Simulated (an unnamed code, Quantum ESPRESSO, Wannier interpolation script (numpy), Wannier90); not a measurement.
**free-standing square Rh monolayer, spacing 2.904 A: anomalous Hall and Nernst conductivities from Wannier functions**

How large a transverse current does the Berry curvature of free-standing square Rh monolayer, spacing 2.904 A drive, and how does it follow the filling?

Program: the unnamed code. Level of theory: PBE, plane waves, spinors with spin–orbit coupling; Wannier interpolation. Results are calculated unless marked as measured.

## Step 1: Set-up

The cell holds 1 atom: 1 Rh. Its edges and angles: a = 2.904 Å, b = 2.904 Å, c = 14.000 Å, α = 90.0°, β = 90.0°, γ = 90.0°. model lattice. Vacuum lies along c.

 

## Step 2: The state with spin–orbit coupling

Without spin–orbit coupling the anomalous Hall conductivity of a collinear magnet vanishes, so the run uses two-component states. It also sets the energy scale for the windows of the Wannier step. With the coupling on, the direction of the moments lowers the symmetry and decides which components may be finite. A path through the zone is solved too, as a test for the model.

Starting order: parallel moments, majority spin along (0.00, 0.00, 1.00).

File input.yaml:

```yaml
crystal:
  lattice:
    - [2.904, 0.0, 0.0]
    - [0.0, 2.904, 0.0]
    - [0.0, 0.0, 14.0]
  atoms:
    - { symbol: Rh, position: [0.0, 0.0, 0.5], spin: 1.0, spin_axis: [0.0, 0.0, 1.0] }
kpoints:
  mp_grid: { grid: [7, 7, 1] }
  band_path:
    path: [[0.0, 0.0, 0.0], [0.0, 0.5, 0.0], [0.5, 0.5, 0.0], [0.0, 0.0, 0.0]]
    npoints: 15
scf:
  occupations: { method: fermi_dirac, width: 0.05 }
  n_extra_bands: 11
  max_iter: 120
hamiltonian:
  xc: pbe
  pseudopotentials: { kind: nc_fr }
magnetization:
  noncollinear: true
  spin_orbit: true
basis:
  ecutwfc: 960.0
output:
  write_bands: true
  eigenvalues: true
checkpoint:
  write: ck
```

Launch:

```sh
$ dft run input.yaml --threads 2 --pin off --max-ram 6144MiB --backend cpu --events-out ev --progress --plain --runs-dir out
```

Numbers of over 12 decimals in the logs are rounded to 6 here.

The log of the run:

```text
Warning: basis.ecutwfc = 960 eV is below the records' recommended 1197.300995 eV, and the density's cutoff is lower with it unless basis.ecutrho_ratio is high enough to keep the records' density cutoff: compare with a run at a higher cutoff
scf.n_extra_bands = 11 over 17 filled bands (N_el = 17.0): the run solves 28 bands
Engine: dft, aarch64-unknown-linux-gnu
Pseudopotentials: kind: nc_fr
Pseudopotential: Rh, nc_fr, valence charge 17, recommended cutoff 1197.300995 eV (normal), Rh.nc_fr.paw (PseudoDojo's, or run here from an input of PseudoDojo's: the run reads no file of this project's for it)
Functional definition: PBE
  parameter kappa = 0.804
  parameter beta = 0.066725
  exchange = pbe_x(kappa = kappa, mu = beta*pi^2/3)
  correlation = pbe_c(beta = beta)
Crystal: 1 atoms, lattice volume = 118.065 Å³
Basis set: ecut = 960 eV, 8039 PW (Γ)
Bands: 28, of which v1, the nominal top of the filled ones, is band 17 counted from 1 (16 counted from 0)
Symmetry: 8 space group operations + 8 with time reversal
Magnetic group: BNS 123.345 (UNI 1005), of the structure as read, at distance tolerance 4.9e-5 Å
k-points: 10 of 49 (time reversal used)
Projection manifold: j_resolved (fully-relativistic pseudo-atomic orbitals)
Non-local potential: Rh, projectors of the file, l = 0: 2, l = 1: 4, l = 2: 4
Initial density: superposition of atomic densities (neutral atoms: chi_scale 0, normalization atom)
Starting moments: Σ|m| = 1 μB on 1 of 1 site
Initial wavefunctions: pseudopotential atomic-orbital guess
Functional: x = pbe(κ = 0.804, μ = 0.219515), c = pbe(β = 0.066725)
iter 1 solved again at ethr=2.03e-3 eV; its pass at ethr=3.10e-3 eV (dr2=3.45e-1 eV) is discarded
SCF iter   1: F=—  HF=-3188.525949 eV  |F-HF|=—  |Δ(HF+E_count)|=         —  Δρ=1.79e-2  dr2=3.82e-1  dr2_m=8.46e-2  ethr=2.03e-3  |M|=1.37e0 ∫|m|=1.37e0 μB  |m|>n=1.3e-1 m-floor=1.3e-1 τ_xc=0.0e0 mc-row=1.3e-1  β_m=1.00  ⟨swp⟩=2.3  Hψ=2077  notcnv=0
preconditioner: auto → none  [metal: Δε(μ)=0.090 eV  Ē_g=6.863 eV  σ=0.050 eV  W_gap=0.39  n_scr=8 (ndim 8)  ℏωp=10.3 eV  f_vac=0.689  D(μ)=2.53/eV (n_scr^D=8)  sad-step TF]
SCF iter   2: F=—  HF=-3188.555395 eV  |F-HF|=—  |Δ(HF+E_count)|=   2.94e-2  Δρ=1.12e-2  dr2=1.20e-1  dr2_m=3.48e-2  ethr=2.03e-3  |M|=1.62e0 ∫|m|=1.63e0 μB  |m|>n=4.2e-2 m-floor=4.2e-2 τ_xc=9.5e-4 mc-row=4.2e-2 uncertified=642  β_m=1.00  ⟨swp⟩=2.6  Hψ=446  notcnv=0  defer=2
SCF iter   3: F=—  HF=-3188.549267 eV  |F-HF|=—  |Δ(HF+E_count)|=   6.13e-3  Δρ=4.05e-3  dr2=2.20e-2  dr2_m=2.30e-3  ethr=7.07e-4  |M|=1.65e0 ∫|m|=1.66e0 μB  |m|>n=1.9e-2 m-floor=1.9e-2 τ_xc=2.3e-3 mc-row=1.9e-2 uncertified=312  β_m=1.00  ⟨swp⟩=2.4  Hψ=478  notcnv=0  defer=21
SCF iter   4: F=—  HF=-3188.548046 eV  |F-HF|=—  |Δ(HF+E_count)|=   1.22e-3  Δρ=2.77e-3  dr2=3.84e-3  dr2_m=1.28e-3  ethr=1.30e-4  |M|=1.65e0 ∫|m|=1.67e0 μB  |m|>n=1.2e-3 m-floor=1.2e-3 τ_xc=3.8e-3 mc-row=1.2e-3 uncertified=11654  β_m=1.00  ⟨swp⟩=2.0  Hψ=408  notcnv=0  defer=42
SCF iter   5: F=—  HF=-3188.548737 eV  |F-HF|=—  |Δ(HF+E_count)|=   6.91e-4  Δρ=1.14e-3  dr2=9.37e-4  dr2_m=2.27e-4  ethr=2.26e-5  |M|=1.66e0 ∫|m|=1.67e0 μB  |m|>n=0.0e0 m-floor=0.0e0 τ_xc=4.1e-3 mc-row=0.0e0 uncertified=10006  β_m=0.30  ⟨swp⟩=2.4  Hψ=447  notcnv=0  defer=42
Mixer restart at iter 5: flushing history
spin-set hold released at iteration 5 (site moments contracting): the magnetisation degrees of freedom join the quasi-Newton model from the next iteration; the mixer history was flushed
SCF iter   6: F=—  HF=-3188.548551 eV  |F-HF|=—  |Δ(HF+E_count)|=   1.85e-4  Δρ=4.74e-4  dr2=1.36e-4  dr2_m=1.01e-4  ethr=5.51e-6  |M|=1.66e0 ∫|m|=1.67e0 μB  |m|>n=0.0e0 m-floor=0.0e0 τ_xc=4.7e-3 mc-row=0.0e0 uncertified=9090  β_m=0.40  ⟨swp⟩=2.3  Hψ=343  notcnv=0  defer=42
SCF iter   7: F=—  HF=-3188.548590 eV  |F-HF|=—  |Δ(HF+E_count)|=   3.89e-5  Δρ=2.85e-4  dr2=3.22e-5  dr2_m=4.66e-5  ethr=8.01e-7  |M|=1.66e0 ∫|m|=1.67e0 μB  |m|>n=0.0e0 m-floor=0.0e0 τ_xc=5.8e-3 mc-row=0.0e0 uncertified=4314  β_m=0.54  ⟨swp⟩=2.7  Hψ=406  notcnv=0  defer=42
SCF iter   8: F=—  HF=-3188.548636 eV  |F-HF|=—  |Δ(HF+E_count)|=   4.59e-5  Δρ=1.43e-4  dr2=8.86e-6  dr2_m=1.57e-5  ethr=1.89e-7  |M|=1.65e0 ∫|m|=1.67e0 μB  |m|>n=0.0e0 m-floor=0.0e0 τ_xc=7.0e-3 mc-row=0.0e0 uncertified=1576  β_m=0.65  ⟨swp⟩=2.8  Hψ=445  notcnv=0  defer=42
SCF iter   9: F=—  HF=-3188.548652 eV  |F-HF|=—  |Δ(HF+E_count)|=   1.60e-5  Δρ=5.85e-5  dr2=1.56e-6  dr2_m=2.55e-6  ethr=5.21e-8  |M|=1.66e0 ∫|m|=1.67e0 μB  |m|>n=0.0e0 m-floor=0.0e0 τ_xc=7.4e-3 mc-row=0.0e0 uncertified=328  β_m=0.82  ⟨swp⟩=2.5  Hψ=413  notcnv=0  defer=42
SCF iter  10: F=—  HF=-3188.548655 eV  |F-HF|=—  |Δ(HF+E_count)|=   2.94e-6  Δρ=1.30e-5  dr2=4.91e-8  dr2_m=1.37e-7  ethr=5.88e-10  |M|=1.66e0 ∫|m|=1.67e0 μB  |m|>n=0.0e0 m-floor=0.0e0 τ_xc=8.2e-3 mc-row=0.0e0 uncertified=128  β_m=0.90  ⟨swp⟩=11.1  Hψ=1661  notcnv=0
SCF iter  11: F=—  HF=-3188.548655 eV  |F-HF|=—  |Δ(HF+E_count)|=   1.60e-7  Δρ=3.37e-6  dr2=8.58e-10  dr2_m=7.51e-9  ethr=2.89e-10  |M|=1.66e0 ∫|m|=1.67e0 μB  |m|>n=0.0e0 m-floor=0.0e0 τ_xc=8.6e-3 mc-row=0.0e0 uncertified=100  β_m=0.95  ⟨swp⟩=5.0  Hψ=987  notcnv=0
SCF iter  12: F=-3188.548655 eV  HF=-3188.548655 eV  |F-HF|=4.55e-12  |Δ(HF+E_count)|=   8.08e-9  Δρ=7.65e-7  dr2=4.22e-10  dr2_m=4.72e-10  ethr=5.05e-12  |M|=1.66e0 ∫|m|=1.67e0 μB  |m|>n=0.0e0 m-floor=0.0e0 τ_xc=8.7e-3 mc-row=0.0e0 uncertified=102  ⟨swp⟩=5.8  Hψ=1012  notcnv=0
SCF 1 converged in 12 iterations: F = -3188.548655 eV  dr2 = 4.22e-10
NSCF: frozen V_eff on 46 k-points
SCF converged after 12 iterations
Magnetization: |M| = 1.6551 μB,  M = (-0.0000, -0.0000, +1.6551) μB
Absolute magnetization: 1.6728 μB (∫|m|)
  site 0: m = (-0.0000, -0.0000, +1.5394) μB, |m| = 1.5394 μB  (R = 1.20 Å)
Free energy (F): -3188.548655 eV
Harris-Foulkes:  -3188.548655 eV  (|F-HF|=4.55e-12)
Internal energy: -3188.530621 eV  (E = F + TS)
E sigma→0 (E₀):  -3188.539638 eV
Entropy (-TS):   -0.018035 eV (-18.035 meV/atom)
Fermi energy:    -2.050506 eV
--- Per-component energies (eV) ---
  E_band       = -476.082169
  E_kinetic    = 1056.462575
  E_local      = -8192.999418  (includes V_loc(G=0)·N_el)
  E_nonlocal   = 191.093058
  E_hartree    = 3445.476775
  E_xc         = -511.267688
  E_vxc        = -421.591485  (∫ρ·V_xc dr)
  E_ewald      = 822.704078
  E_smearing   = -0.018035  (= −TS)
  E_closure    = -0.000000  (closes the sum)
  Σ components = -3188.548655   (vs F -3188.548655, Δ=0.00e0)
--- Band table (eV; the first three rows and the last of 10) ---
  k-point 0: bands = [... 13 lower, -3.0382, -2.7905, -2.5118, -2.4142, -1.7108, -1.5235, -1.0263, -0.0254, ... 7 higher]
  k-point 1: bands = [... 13 lower, -3.3241, -2.8605, -2.6106, -2.4128, -2.1310, -1.5775, -1.2440, 0.5647, ... 7 higher]
  k-point 2: bands = [... 13 lower, -2.8600, -2.8177, -2.7867, -2.7710, -2.0711, -1.6899, -1.5245, 1.9071, ... 7 higher]
  k-point 9: bands = [... 13 lower, -2.8655, -2.8251, -1.7469, -1.6686, -0.8873, 2.7773, 3.1295, 4.7238, ... 7 higher]
```

It took 34 s on 2 threads of Arm Neoverse V2, shared host; peak memory 0.82 GiB; 67 s of CPU time.

Reading the cycles: dr2 is the Hartree energy of the density residual (eV), the measure of convergence; HF is the Harris–Foulkes estimate of the energy, which meets the free energy F at convergence.

This step gave:

* Fermi energy: -2.051 eV
* magnetization: 1.655 μB

Spin moment about the atom, smooth weight 0.5 Å wide by atom:

```
atom  x (μB)  y (μB)  z (μB)  size
 Rh1    0.00    0.00    1.34  1.34
```

The run ends ferromagnetic, in the typed pattern.

The cutoff lies under the one recommended for these potentials, to save time; total energies need not be converged at it.

## Step 3: The Wannier set

The dense sums are done on a tight-binding model made from this coarse mesh. The frozen window covers the Fermi energy, where the model has to be best; the outer window reaches high to give the trial orbitals states to project on.

Trial orbitals: Rh 5s, Rh 5p and Rh 4d (18 spinor functions). The windows are counted from the Fermi energy of the run before: outer to 38.0 eV above it, frozen to 3.0 eV.

input.yaml, the sections that differ from step 2:

```yaml
kpoints:
  mp_grid: { grid: [7, 7, 1] }
checkpoint:
  read: ck
  post_process_only: true
output:
  wannier:
    kmesh: [5, 5, 1]
    projections:
      - { species: Rh, l: s, shell: 5 }
      - { species: Rh, l: p, shell: 5 }
      - { species: Rh, l: d, shell: 4 }
    seedname: w
    disentanglement: { window: [-5.72, 35.95], frozen_window: [-5.72, 0.95] }
# crystal, scf, hamiltonian, magnetization, basis: as in step 2
```

The log of the run:

```text
[...]
Rh: the file doesn't list 5p, so it is added from the neutral free atom
[...]
Crystal: 1 atoms, lattice volume = 118.065 Å³
Basis set: ecut = 960 eV, 8039 PW (Γ)
Bands: 28, of which v1, the nominal top of the filled ones, is band 17 counted from 1 (16 counted from 0)
Symmetry: 8 space group operations + 8 with time reversal
[...]
k-points: 10 of 49 (time reversal used)
Projection manifold: j_resolved (fully-relativistic pseudo-atomic orbitals)
[...]
Stability of the state it starts from, as read at its close in the noncollinear treatment: not read negative (Ritz values of 1 − χ₀K, real part plus size of imaginary part, from 0.52 to 0.70, by its mixing steps under the symmetry group of the SCF that read it)
Starting moments: Σ|m| = 1 μB on 1 of 1 site; this step starts from the density that it was given
[...]
NSCF: frozen V_eff on 10 k-points
SCF 1: post-processed at a frozen density
[...]
the Wannier pass solved 9 of the 25 points of its mesh, and has the states at the others by symmetry: states obtained by the crystal's operations at points that were solved too leave a residual of 1.83e-13 eV (read by the count's bands and the next), within 1.11e-5 eV
[...]
post-processed at a frozen density (a non-self-consistent diagonalisation pass)
Frozen density: held to its close (this run's Kohn–Sham map moves it by 1.002 times the closing residual that it is held to, a close tighter than 2.5e-8 e/Å³ being held as that figure; up to 4 times is held)
Magnetization: |M| = 1.6551 μB,  M = (+0.0000, +0.0000, +1.6551) μB
Absolute magnetization: 1.6728 μB (∫|m|)
  site 0: m = (-0.0000, +0.0000, +1.5394) μB, |m| = 1.5394 μB  (R = 1.20 Å)
Free energy (F): -3188.548655 eV
[...]
Internal energy: -3188.530621 eV  (E = F + TS)
E sigma→0 (E₀):  -3188.539638 eV
Entropy (-TS):   -0.018035 eV (-18.035 meV/atom)
Fermi energy:    -2.050506 eV
[...]
--- Band table (eV; the first three rows and the last of 10) ---
  k-point 0: bands = [... 13 lower, -3.0382, -2.7905, -2.5118, -2.4142, -1.7108, -1.5235, -1.0263, -0.0254, ... 7 higher]
  k-point 1: bands = [... 13 lower, -3.3241, -2.8605, -2.6106, -2.4128, -2.1310, -1.5775, -1.2440, 0.5647, ... 7 higher]
  k-point 2: bands = [... 13 lower, -2.8600, -2.8177, -2.7867, -2.7710, -2.0711, -1.6899, -1.5245, 1.9071, ... 7 higher]
  k-point 9: bands = [... 13 lower, -2.8655, -2.8251, -1.7469, -1.6686, -0.8873, 2.7773, 3.1295, 4.7238, ... 7 higher]
```

The job ended after 4.9 min (2 threads; peak memory 2 GiB).

The run wrote the overlaps, projections and energies for the next step.

(Continued in part 2 of 3.)

[Logs and program files are shortened in this print: banners, set-up blocks, solver, clock and traceback lines can be left out without a mark of their own.]

[Logs are printed without paths, hosts, clocks, repeated set-up lines and the standing remarks that a program may print on its own settings, such as how far it seeks lower states.]

[Hosts, paths, dates, database ids (printed as entryN), source tags and the programs' standing remarks are cut or masked in the printed files.]

[Where a cell is said to come from a database of computed structures, the database is the Materials Project.]

[Lattice constants of own cells that a recipe calls measured were typed without a cited source.]

[This study's Quantum ESPRESSO runs used version 7.5.]
